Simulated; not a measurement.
Entries from a set of simulations; values are calculated unless marked as measured.

## 3-layer 2H-WS2 (2H stacking) in a perpendicular field

The cell holds 9 atoms: 6 S and 3 W. Cell: a = 3.156 Å, b = 3.156 Å, c = 33.312 Å, α = 90.0°, β = 90.0°, γ = 120.0°. Regions: layer 1: 2H-WS2, 3 atoms (2 S and 1 W); layer 2: 2H-WS2, 3 atoms (2 S and 1 W); layer 3: 2H-WS2, 3 atoms (2 S and 1 W). Vacuum lies along c.

| Item | Value |
| --- | --- |
| method | plane-wave DFT, PBE-D3(BJ), built-in PAW (and 1 further level or step) |
| program | unnamed code |
| settings of one run | cutoff 420 eV, 18×18×1 k-mesh, smearing width 0.02585 eV, 3 layers, stack 3-layer 2H-WS2 (2H stacking), PAW set soft 2 |
| cost | 6 runs, 10 min in all on 4 threads of Intel Xeon at 2.50GHz (Skylake/Cascade Lake), shared host (the runs of this entry) |
| notes | The program’s warnings: xc potential rough in thin density. Semilocal functionals give gaps that are too small, and excitons are not included. Spin-orbit coupling is left out, which matters for the bands of elements this heavy. |
| gap without field | 1.13 eV |
| ionisation energy, upper face | 5.14 eV |
| electron affinity, upper face | 4.00 eV |
| equivalent conductor thickness, atoms held | 15.4 Å |

The induced dipole equals that of a perfect conductor 15.43 Å thick, while the outer atoms lie 15.31 Å apart; an out-of-plane ε follows only once a thickness t is chosen, by 1 − 1/ε = 15.43 Å / t. The gap goes from 1.13 eV to 0.96 eV at 0.3 V/Å.

## 3-layer honeycomb ZnO (AA') in a perpendicular field

The cell holds 6 atoms: 3 O and 3 Zn. Its edges and angles: a = 3.355 Å, b = 3.355 Å, c = 22.744 Å, α = 90.0°, β = 90.0°, γ = 120.0°. Regions: layer 1: honeycomb ZnO, 2 atoms (1 O and 1 Zn); layer 2: honeycomb ZnO, 2 atoms (1 O and 1 Zn); layer 3: honeycomb ZnO, 2 atoms (1 O and 1 Zn). Vacuum lies along c.

```xyz
6
Lattice="3.3553 0.0000 0.0000 -1.6777 2.9058 0.0000 0.0000 0.0000 22.7435" Properties=species:S:1:pos:R:3
O     1.6777    0.9686    9.0000
Zn    0.0000    1.9372    9.0537
O     0.0000    1.9372   11.3718
Zn    1.6777    0.9686   11.3718
O     1.6777    0.9686   13.7435
Zn    0.0000    1.9372   13.6899
```

| Quantity | Value |
| --- | --- |
| method | plane-wave DFT, PBE-D3(BJ), built-in PAW (and 1 further level or step) |
| program | unnamed code |
| settings of one run | cutoff 420 eV, 18×18×1 k-mesh, smearing width 0.02585 eV, 3 layers, stack 3-layer honeycomb ZnO (AA'), PAW set soft 2 |
| cost | 6 runs, 12 min in all on 2 threads of Intel Xeon at 2.50GHz (Skylake/Cascade Lake), shared host (the runs of this entry) |
| notes | The program’s warnings: xc potential rough in thin density. Semilocal functionals give gaps that are too small, and excitons are not included. |
| gap without field | 1.34 eV |
| ionisation energy, upper face | 5.47 eV |
| electron affinity, upper face | 4.13 eV |
| equivalent conductor thickness, atoms held | 5.90 Å |

The induced dipole equals that of a perfect conductor 5.90 Å thick, while the outer atoms lie 4.74 Å apart; an out-of-plane ε follows only once a thickness t is chosen, by 1 − 1/ε = 5.90 Å / t. The gap goes from 1.34 eV to 1.24 eV at 0.3 V/Å.

[Logs are printed without paths, hosts, clocks, repeated set-up lines and the standing remarks that a program may print on its own settings, such as how far it seeks lower states.]

[Hosts, paths, dates, database ids (printed as entryN), source tags and the programs' standing remarks are cut or masked in the printed files.]

[Maps of the electrostatic potential energy from the program leave out the sawtooth potential of an applied field or a dipole correction, so their vacuum need not be flat; planar profiles and work functions include it.]
